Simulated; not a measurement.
# 1T-TiSe2 monolayer in a perpendicular field, part 2 of 3

Wanted: the out-of-plane response of the 1T-TiSe2 monolayer. A positive field points along +c.

Plane-wave DFT, PBE-D3(BJ), built-in PAW (set soft_1); PAW set soft_1 (the session's first sound run).

So far. Step 2 (Relaxing the slab): The lattice constant a goes from 3.540 to 3.480 Å.

### Step 3. Single point, field 0

A sawtooth potential applies the field, turning back in the middle of the vacuum. With the dipole correction the typed value is the field outside the slab. The induced dipole is small, so the SCF threshold is tight.

The cell differs from the one that the last finished run ended in (c 37.805 → 21.133 Å).

Input file input.yaml:

```yaml
crystal:
  lattice:
    - [3.4802322218, 0.0, 0.0]
    - [-1.7401161109, 3.0139695152, 0.0]
    - [0.0, 0.0, 21.1331243837]
  atoms:
    - { symbol: Se, position: [0.6666666667, 0.3333333333, 0.4258717186] }
    - { symbol: Ti, position: [0.0, 0.0, 0.5] }
    - { symbol: Se, position: [0.3333333333, 0.6666666667, 0.5741282814] }
kpoints:
  mp_grid: { grid: [18, 18, 1] }
  band_path:
    path: [[0, 0, 0], [0.5, 0, 0], [0.33333333, 0.33333333, 0], [0, 0, 0]]
    npoints: 16
hamiltonian:
  xc: pbe
  dispersion: d3bj
  pseudopotentials: { kind: paw, paw: { folder: soft_1 } }
scf:
  occupations: { method: fermi_dirac, width: 0.02585 }
  convergence: { dr2_threshold: 1.0e-10 }
efield:
  axis: 3
  dipole_correction: true
  ramp_position: 0.97
  ramp_width: 0.06
  amplitude: 0
output:
  dos: { projected: true, e_range: [-6, 5] }
  bader: true
  write_potential: true
  write_density: true
  volumetric_format: npy
  elf: true
```

Command:

```console
$ dft run input.yaml --threads 4 --pin off --max-ram 6144MiB --backend cpu --events-out ev --progress --plain --runs-dir out
```

Numbers of over 12 decimals in the logs are rounded to 6 here.

What it wrote:

```text
[...]
Crystal: 3 atoms, lattice volume = 221.672 Å³
Basis set: ecut = 420 eV, 4325 PW (Γ)
Bands: 27, of which v1, the nominal top of the filled ones, is band 22 counted from 1 (21 counted from 0)
Symmetry: 6 space group operations
k-points: 37 of 324 (time reversal used)
[...]
SCF iter   1: F=—  HF=-13442.601086 eV  |F-HF|=—  |Δ(HF+E_count)|=         —  Δρ=2.64e-2  dr2=1.92e0  ethr=3.10e-3  p=0.000 e·Å  D=8.09e-15 V/Å  ΔV_dip=-0.00 eV  dr2_dipole=9.18e-9  V_vac-E_F(+/−)=6.54/6.54 eV  ⟨swp⟩=9.1  Hψ=4921  notcnv=0
efield: sawtooth ramp at fractional position 0.9700 (set: `efield.ramp_position`, or a place that a band, a saddle search or an elastic batch's reference lends), width 0.0600; the density the first Hamiltonian is built on has a dipole p = 0.000 e·Å; the dipole correction subtracts the counter field D = 8.09e-15 V/Å, which shifts the + side's vacuum level by -0.00 eV against the − side's; the planar-averaged density in the ramp window peaks in size at 2.8e-6 e/Å³
[...]
SCF iter   2: F=—  HF=-13442.685618 eV  |F-HF|=—  |Δ(HF+E_count)|=   8.45e-2  Δρ=2.13e-2  dr2=1.78e0  ethr=3.10e-3  p=-0.000 e·Å  D=-4.29e-5 V/Å  ΔV_dip=0.00 eV  dr2_dipole=3.33e-9  V_vac-E_F(+/−)=4.15/4.14 eV  ⟨swp⟩=3.1  Hψ=2452  notcnv=0  defer=17
[...]
SCF iter  11: F=-13442.116204 eV  HF=-13442.116204 eV  |F-HF|=2.36e-11  |Δ(HF+E_count)|=  5.46e-12  Δρ=4.82e-8  dr2=3.22e-12  ethr=1.00e-12  p=-0.000 e·Å  D=-4.32e-8 V/Å  ΔV_dip=0.00 eV  dr2_dipole=8.75e-14  V_vac-E_F(+/−)=5.26/5.26 eV  ⟨swp⟩=1.1  Hψ=2246  notcnv=0
SCF 1 converged in 11 iterations: F = -13442.116204 eV  dr2 = 3.22e-12
[...]
NSCF: frozen V_eff on 49 k-points
efield: sawtooth ramp at fractional position 0.9700 (kept from the solve that this one continues, or follows in the run), width 0.0600; the density the first Hamiltonian is built on has a dipole p = -0.000 e·Å; the dipole correction subtracts the counter field D = -4.32e-8 V/Å, which shifts the + side's vacuum level by +0.00 eV against the − side's; the planar-averaged density in the ramp window peaks in size at 2.8e-6 e/Å³
WARN: The output density's exchange-correlation potential varies sharply where the density is thin. Do not read a vacuum level from v_tot or v_xc, or from such a field of the output density. On a cell that repeats whose density bears no net charge and no dipole along the vacuum's axis use v_es (v_loc + v_h of the components); under efield.dipole_correction with no amplitude use v_es + v_field, which holds any externa [...]
SCF converged after 11 iterations
Free energy (F): -13442.116204 eV
[...]
Internal energy: -13442.114307 eV  (E = F + TS)
E sigma→0 (E₀):  -13442.115256 eV
Entropy (-TS):   -0.001898 eV (-0.633 meV/atom)
Fermi energy:    -0.990999 eV
Dipole field:    D = 0.000000 V/Å  (p = 0.000000 e·Å, saw-weighted, corrected)
Work function:   Φ+ = 5.2581 eV   Φ− = 5.2581 eV
Levels:          The Fermi level and band energies are counted from a zero that moves with the ramp; work functions are not
[...]
--- Band table (eV; the first three rows and the last of 37) ---
  k-point 0: bands = [... 18 lower, -3.0831, -2.5553, -0.4754, -0.4754, -0.3856, -0.3856, -0.2228, 2.5879, ... 1 higher]
  k-point 1: bands = [... 18 lower, -3.0741, -2.3858, -0.9627, -0.7971, -0.3549, -0.0831, 0.0128, 2.3861, ... 1 higher]
  k-point 2: bands = [... 18 lower, -3.0513, -2.1590, -1.7029, -1.1476, -0.4051, 0.2075, 0.2351, 1.9825, ... 1 higher]
  k-point 36: bands = [... 18 lower, -5.0121, -3.7669, -3.3249, -3.3249, 0.2827, 0.5042, 0.5042, 2.0035, ... 1 higher]
--- Bader charges: 3 sites ---
  site symbol  charge [e]  shift [e]
     0     Se     -0.7894     0.0025
     1     Ti      1.5789     0.0051
     2     Se     -0.7895     0.0025
  estimated error of the sums over rays = 6.8e-4 e
```

The job ended after 18 s (4 threads of Arm Neoverse V1, shared host; peak memory 0.63 GiB; 69 s of CPU time).

Numbers from this step:

| Item | Value |
| --- | --- |
| energy at zero smearing | -13442.1153 eV |
| work function, upper face | 5.258 eV |
| dipole along the normal | 4.10e-7 e·Å |

Running mean over a fixed 2.8 Å (it still follows the layers) of the planar mean; the ramp of the sawtooth is left out. Table of electron's electrostatic potential energy less the Fermi level by z:

z (Å), electron's electrostatic potential energy less the Fermi level (eV) and a bar from the least value:
```
      3.0       5.26 ##############################
      3.5       5.26 ##############################
      4.0       5.26 ##############################
      4.5       5.26 ##############################
      5.0       5.26 ##############################
      5.5       5.25 ##############################
      6.0       5.21 ##############################
      6.5       5.05 #############################
      7.0       4.33 ############################
      7.5       3.03 ########################
      8.0       1.59 ####################
      8.5      -0.20 ################
      9.0      -2.47 ##########
      9.5      -4.80 ####
     10.0      -5.88 #
     10.5      -6.23 
     11.0      -6.01 #
     11.5      -5.23 ###
     12.0      -3.14 ########
     12.5      -0.74 ##############
     13.0       1.14 ###################
     13.5       2.68 #######################
     14.0       4.01 ###########################
     14.5       4.94 #############################
     15.0       5.19 ##############################
     15.5       5.24 ##############################
     16.0       5.25 ##############################
     16.5       5.26 ##############################
     17.0       5.26 ##############################
     17.5       5.26 ##############################
     18.0       5.26 ##############################
```

The density of states has structure finer than the step of the table below, so its rows give means over 0.2 eV, whole bins alone (the curve runs from -6 to 1.99 eV). Peaks (eV: height): -4.04: 15.5, -3.13: 7.04, -2.77: 5.72, -2.06: 8.24, 0.62: 7.47, 1.50: 10.6, 1.77: 14.7.

The density of states by energy, zero at the Fermi level; means over each step:

```csv
energy (eV),density of states (states/eV a cell)
-5.4,0
-5.2,0.226
-5.0,0.948
-4.8,1.01
-4.6,1.50
-4.4,2.01
-4.2,2.55
-4.0,5.90
-3.8,2.67
-3.6,1.33
-3.4,0.836
-3.2,2.33
-3.0,2.91
-2.8,3.60
-2.6,2.89
-2.4,4.28
-2.2,4.49
-2.0,4.46
-1.8,2.94
-1.6,2.21
-1.4,2.23
-1.2,2.96
-1.0,2.40
-0.8,1.03
-0.6,0.621
-0.4,0.426
-0.2,0.328
0.0,1.01
0.2,1.49
0.4,1.85
0.6,3.53
0.8,1.48
1.0,1.38
1.2,2.17
1.4,6.61
1.6,4.10
1.8,5.90
```

Projected DOS per atom over height of the atomic layer and energy from the Fermi level. Layers: Se Ti Se from below.

Values in states/eV, 22 rows by 3 columns, each cell a mean:
```
0.22 3.41 0.22
0.64 4.88 0.64
0.23 1.10 0.23
0.21 1.86 0.21
0.17 1.47 0.17
0.13 0.68 0.13
0.12 0.17 0.12
0.31 0.23 0.31
1.15 0.34 1.15
0.93 0.35 0.93
1.29 0.54 1.29
1.54 1.69 1.54
1.20 1.03 1.20
1.22 0.89 1.22
0.56 0.41 0.56
0.60 0.35 0.60
1.94 0.79 1.94
0.74 0.46 0.74
0.43 0.31 0.43
0.22 0.17 0.22
0.00 0.00 0.00
0.00 0.00 0.00
```
Columns: height of the atomic layer (Å) from 9 to 12.1; rows upwards: energy from the Fermi level (eV) from -5.96 to 1.96.

The electronic bands at the labelled points (eV, zero at the Fermi level):

```csv
point,band 19,band 20,band 21,band 22,band 23,band 24,band 25,band 26
Γ,-2.09,-1.56,0.52,0.52,0.61,0.61,0.77,3.58
halfway,-2.77,-2.04,-1.16,-0.80,0.27,1.54,1.57,2.64
M,-2.76,-2.28,-1.95,-0.98,-0.09,1.48,1.88,3.45
halfway,-2.79,-2.60,-2.25,-2.03,0.71,1.54,1.73,2.82
K,-4.02,-2.78,-2.33,-2.33,1.27,1.50,1.50,2.99
halfway,-3.06,-2.08,-1.82,-1.09,0.71,1.25,1.75,2.62
Γ,-2.09,-1.56,0.52,0.52,0.61,0.61,0.77,3.58
```

Electrostatic potential energy in the ca plane at fractional y = 0.000, with atoms of Ti within 0.2 Å of it. With pseudopotentials it is smooth inside the atoms' cores, unlike the true potential.

Ten even steps from '0' (-34 eV) to '9' (4 eV), each cell a mean:
```
99999999999999999999973000168999999999999999
99999999999999999999986201478999999999999999
99999999999999999998888766788899999999999999
99999999999999999987778888887789999999999999
99999999999999999987678888876689999999999999
99999999999999999998788878887889999999999999
99999999999999999999887534688899999999999999
99999999999999999999984000278999999999999999
99999999999999999999972000058999999999999999
```
Columns run along c (16.0 Å, from fractional 0.08 to 0.84 of the cell; values clipped at the 3rd and 97th percentile), rows up along a (3.5 Å). Atoms in or near the plane, at fractional coordinates: Ti at (0.50, 0.00).

Valence density in the ca plane at fractional y = 0.000, with atoms of Ti within 0.2 Å of it. It is the smooth field of the valence electrons, not physical close to the nuclei.

Ten steps, logarithmic in the rise over the least value, from '0' (0 e/Å³) to '9' (11 e/Å³), each cell a mean:
```
00000000000000000001124898621100000000000000
00000000000000000011223566422110000000000000
00000000000000000012222222222221000000000000
00000000000000000123332212233321000000000000
00000000000000000123332212233321000000000000
00000000000000000122332222233321000000000000
00000000000000000012222344322211000000000000
00000000000000000001123687521110000000000000
00000000000000000001125899631100000000000000
```
Columns run along c (16.0 Å, from fractional 0.08 to 0.84 of the cell), rows up along a (3.5 Å). Atoms in or near the plane, at fractional coordinates: Ti at (0.50, 0.00).

ELF in the ca plane at fractional y = 0.000, with atoms of Ti within 0.2 Å of it. It is the smooth field of the valence electrons, not physical close to the nuclei.

Ten even steps from '0' (0.00) to '9' (0.74), each cell a mean:
```
00000000000000000001213999611110000000000000
00000000000000000134542576335532100000000000
00000000000000012578985211379886310000000000
00000000000000025899998523799998631000000000
00000000000000135899998634899999741000000000
00000000000000014689997312589997521000000000
00000000000000001356763233257764200000000000
00000000000000000012322899513321000000000000
00000000000000000001104989711100000000000000
```
Columns run along c (16.0 Å, from fractional 0.08 to 0.84 of the cell), rows up along a (3.5 Å). Atoms in or near the plane, at fractional coordinates: Ti at (0.50, 0.00).

The work function of the upper face is 5.26 eV.

### Step 4. Single point, field 0.1 V/Å

Changes to input.yaml since step 3:

```diff
@@ -24,8 +24,6 @@
   dipole_correction: true
-  ramp_position: 0.97
-  ramp_width: 0.06
-  amplitude: 0
+  ramp_position: 0.9479
+  ramp_width: 0.1041
+  amplitude: 0.1
 output:
-  dos: { projected: true, e_range: [-6, 5] }
-  bader: true
   write_potential: true
@@ -33,2 +31 @@
   volumetric_format: npy
-  elf: true
```

What it wrote:

```text
[...]
Crystal: 3 atoms, lattice volume = 221.672 Å³
Basis set: ecut = 420 eV, 4325 PW (Γ)
Bands: 27, of which v1, the nominal top of the filled ones, is band 22 counted from 1 (21 counted from 0)
Symmetry: 6 space group operations
k-points: 37 of 324 (time reversal used)
[...]
k-point 0: bands = [... 18 lower, -3.0835, -2.5557, -0.4757, -0.4757, -0.3860, -0.3860, -0.2232, 2.5876, ... 1 higher]
  k-point 1: bands = [... 18 lower, -3.0745, -2.3862, -0.9630, -0.7975, -0.3553, -0.0835, 0.0124, 2.3856, ... 1 higher]
  k-point 2: bands = [... 18 lower, -3.0517, -2.1594, -1.7032, -1.1480, -0.4054, 0.2071, 0.2347, 1.9819, ... 1 higher]
  k-point 36: bands = [... 18 lower, -5.0073, -3.7673, -3.3347, -3.3158, 0.2824, 0.5038, 0.5039, 2.0015, ... 1 higher]
[key lines of the parts left out:]
SCF converged after 11 iterations
Free energy (F): -13442.117759 eV
Fermi energy:    -0.991336 eV
Dipole field:    D = 0.025376 V/Å  (p = 0.031087 e·Å, saw-weighted, corrected)
```

It took 10 s on 4 threads; peak memory 0.59 GiB.

The dipole is 0.0311 e·Å.

### Step 5. Atoms held, field -0.1 V/Å

Changes to input.yaml since step 4:

```diff
@@ -26,3 +26,3 @@
   ramp_width: 0.1041
-  amplitude: 0.1
+  amplitude: -0.1
 output:
```

What it wrote:

```text
[...]
Crystal: 3 atoms, lattice volume = 221.672 Å³
Basis set: ecut = 420 eV, 4325 PW (Γ)
Bands: 27, of which v1, the nominal top of the filled ones, is band 22 counted from 1 (21 counted from 0)
Symmetry: 6 space group operations
k-points: 37 of 324 (time reversal used)
[...]
k-point 0: bands = [... 18 lower, -3.0836, -2.5559, -0.4759, -0.4759, -0.3862, -0.3862, -0.2234, 2.5874, ... 1 higher]
  k-point 1: bands = [... 18 lower, -3.0746, -2.3864, -0.9632, -0.7976, -0.3554, -0.0836, 0.0122, 2.3855, ... 1 higher]
  k-point 2: bands = [... 18 lower, -3.0518, -2.1596, -1.7034, -1.1481, -0.4056, 0.2070, 0.2346, 1.9817, ... 1 higher]
  k-point 36: bands = [... 18 lower, -5.0075, -3.7674, -3.3348, -3.3159, 0.2822, 0.5037, 0.5037, 2.0014, ... 1 higher]
[key lines of the parts left out:]
SCF converged after 11 iterations
Free energy (F): -13442.117759 eV
Fermi energy:    -0.991494 eV
Dipole field:    D = -0.025377 V/Å  (p = -0.031088 e·Å, saw-weighted, corrected)
```

It took 11 s on 4 threads; peak memory 0.59 GiB.

The dipole is -0.0311 e·Å.

### Step 6. Atoms held, field 0.5 V/Å

Changes to input.yaml since step 5:

```diff
@@ -24,5 +24,5 @@
   dipole_correction: true
-  ramp_position: 0.9479
-  ramp_width: 0.1041
-  amplitude: -0.1
+  ramp_position: 0.8707
+  ramp_width: 0.2587
+  amplitude: 0.5
 output:
```

What it wrote:

```text
[...]
Crystal: 3 atoms, lattice volume = 221.672 Å³
Basis set: ecut = 420 eV, 4325 PW (Γ)
Bands: 27, of which v1, the nominal top of the filled ones, is band 22 counted from 1 (21 counted from 0)
Symmetry: 6 space group operations
k-points: 37 of 324 (time reversal used)
[...]
k-point 0: bands = [... 18 lower, -3.0947, -2.5688, -0.4867, -0.4867, -0.3971, -0.3971, -0.2351, 2.4273, ... 1 higher]
  k-point 1: bands = [... 18 lower, -3.0857, -2.3993, -0.9740, -0.8085, -0.3662, -0.0945, -0.0000, 2.3577, ... 1 higher]
  k-point 2: bands = [... 18 lower, -3.0630, -2.1726, -1.7140, -1.1590, -0.4162, 0.1961, 0.2215, 1.9633, ... 1 higher]
  k-point 36: bands = [... 18 lower, -4.9983, -3.7772, -3.3833, -3.2891, 0.2716, 0.4927, 0.4929, 1.9839, ... 1 higher]
[key lines of the parts left out:]
SCF converged after 11 iterations
Free energy (F): -13442.155084 eV
Fermi energy:    -1.001988 eV
Dipole field:    D = 0.127033 V/Å  (p = 0.155620 e·Å, saw-weighted, corrected)
```

It took 11 s on 4 threads; peak memory 0.59 GiB; 41 s of CPU time.

The dipole is 0.156 e·Å.

### Step 7. Single point, field -0.3 V/Å

Changes to input.yaml since step 6:

```diff
@@ -24,6 +24,8 @@
   dipole_correction: true
-  ramp_position: 0.8707
-  ramp_width: 0.2587
-  amplitude: 0.5
+  ramp_position: 0.9446
+  ramp_width: 0.1109
+  amplitude: -0.3
 output:
+  dos: { projected: true, e_range: [-6, 5] }
+  bader: true
   write_potential: true
@@ -31 +33,2 @@
   volumetric_format: npy
+  elf: true
```

What it wrote:

```text
[...]
Crystal: 3 atoms, lattice volume = 221.672 Å³
Basis set: ecut = 420 eV, 4325 PW (Γ)
Bands: 27, of which v1, the nominal top of the filled ones, is band 22 counted from 1 (21 counted from 0)
Symmetry: 6 space group operations
k-points: 37 of 324 (time reversal used)
[...]
k-point 2: bands = [... 18 lower, -3.0551, -2.1634, -1.7065, -1.1513, -0.4087, 0.2038, 0.2307, 1.9767, ... 1 higher]
  k-point 36: bands = [... 18 lower, -5.0006, -3.7702, -3.3568, -3.3002, 0.2791, 0.5005, 0.5006, 1.9949, ... 1 higher]
--- Bader charges: 3 sites ---
  site symbol  charge [e]  shift [e]
     0     Se     -0.7747     0.0026
     1     Ti      1.5789     0.0051
     2     Se     -0.8041     0.0025
  estimated error of the sums over rays = 5.4e-4 e
[key lines of the parts left out:]
SCF converged after 11 iterations
Free energy (F): -13442.130196 eV
Fermi energy:    -0.994533 eV
Dipole field:    D = -0.076158 V/Å  (p = -0.093297 e·Å, saw-weighted, corrected)
```

Wall time 17 s (4 threads); peak memory 0.6 GiB; 68 s of CPU time.

The dipole is -0.0933 e·Å.

### Step 8. Response, atoms held

This step: plane-wave DFT, PBE-D3(BJ), built-in PAW (set soft_1); response to a field along the normal, atoms held; PAW set soft_1.

The dipoles give the slope, and the difference of two potentials shows where the field is screened.

This step gave:

```yaml
equivalent_conductor_thickness_p_eps_0ae: 5.363 Å
distance_between_the_outer_atoms: 3.133 Å
```

The dipole of the cell by applied field:

```csv
applied field (V/Å),dipole of the cell (e·Å)
-0.300,-0.0933
-0.100,-0.0311
0.000,4.1e-7
0.100,0.0311
0.500,0.156
```

Local field over the applied field, running mean. From the potentials at -0.1 and 0.1 V/Å; running mean over 2.5 Å. Local field over applied field against z:

```csv
z (Å),local field over applied field
4.11,0.999
4.40,0.999
4.84,0.997
5.14,0.994
5.58,0.986
5.87,0.973
6.16,0.952
6.60,0.891
6.90,0.825
7.19,0.737
7.63,0.586
7.92,0.480
8.37,0.324
8.66,0.227
8.95,0.147
9.39,0.0742
9.69,0.0516
9.98,0.0382
10.42,0.0251
10.71,0.0251
11.15,0.0382
11.45,0.0516
11.74,0.0742
12.18,0.147
12.47,0.227
12.77,0.324
13.21,0.480
13.50,0.586
13.94,0.737
14.24,0.825
14.53,0.891
14.97,0.952
15.26,0.973
15.56,0.986
16.00,0.994
16.29,0.997
16.73,0.999
17.02,0.999
```

Electrons, planar mean, per unit field. Table of induced electron density by z:

```csv
z (Å),induced electron density (e/Å³ per V/Å)
4.11,2.1e-6
4.55,5.9e-6
4.99,1.7e-5
5.43,4.6e-5
5.87,1.2e-4
6.31,3.1e-4
6.75,7.3e-4
7.19,0.00163
7.63,0.00303
8.07,0.00371
8.51,0.00175
8.95,6.1e-4
9.39,7.4e-4
9.83,-3.4e-4
10.27,-7.0e-4
10.86,7.0e-4
11.30,3.4e-4
11.74,-7.4e-4
12.18,-6.1e-4
12.62,-0.00175
13.06,-0.00371
13.50,-0.00303
13.94,-0.00163
14.38,-7.3e-4
14.82,-3.1e-4
15.26,-1.2e-4
15.70,-4.6e-5
16.14,-1.7e-5
16.58,-5.9e-6
17.02,-2.1e-6
```

By hand: between -0.1 and 0.1 V/Å the dipole changes by 0.06217 e·Å, a slope of 0.3109 e·Å²/V. A perfect conductor of thickness t has p = ε₀AEt, so t = 180.95 × 0.3109 / 10.489 = 5.36 Å (e/ε₀ = 180.95 V·Å, A in Å²).

The induced dipole is that of a conductor 5.36 Å thick.

[end of part 2 of 3]

[Logs are printed without paths, hosts, clocks, repeated set-up lines and the standing remarks that a program may print on its own settings, such as how far it seeks lower states.]

[Hosts, paths, dates, database ids (printed as entryN), source tags and the programs' standing remarks are cut or masked in the printed files.]

[Maps of the electrostatic potential energy from the program leave out the sawtooth potential of an applied field or a dipole correction, so their vacuum need not be flat; planar profiles and work functions include it.]
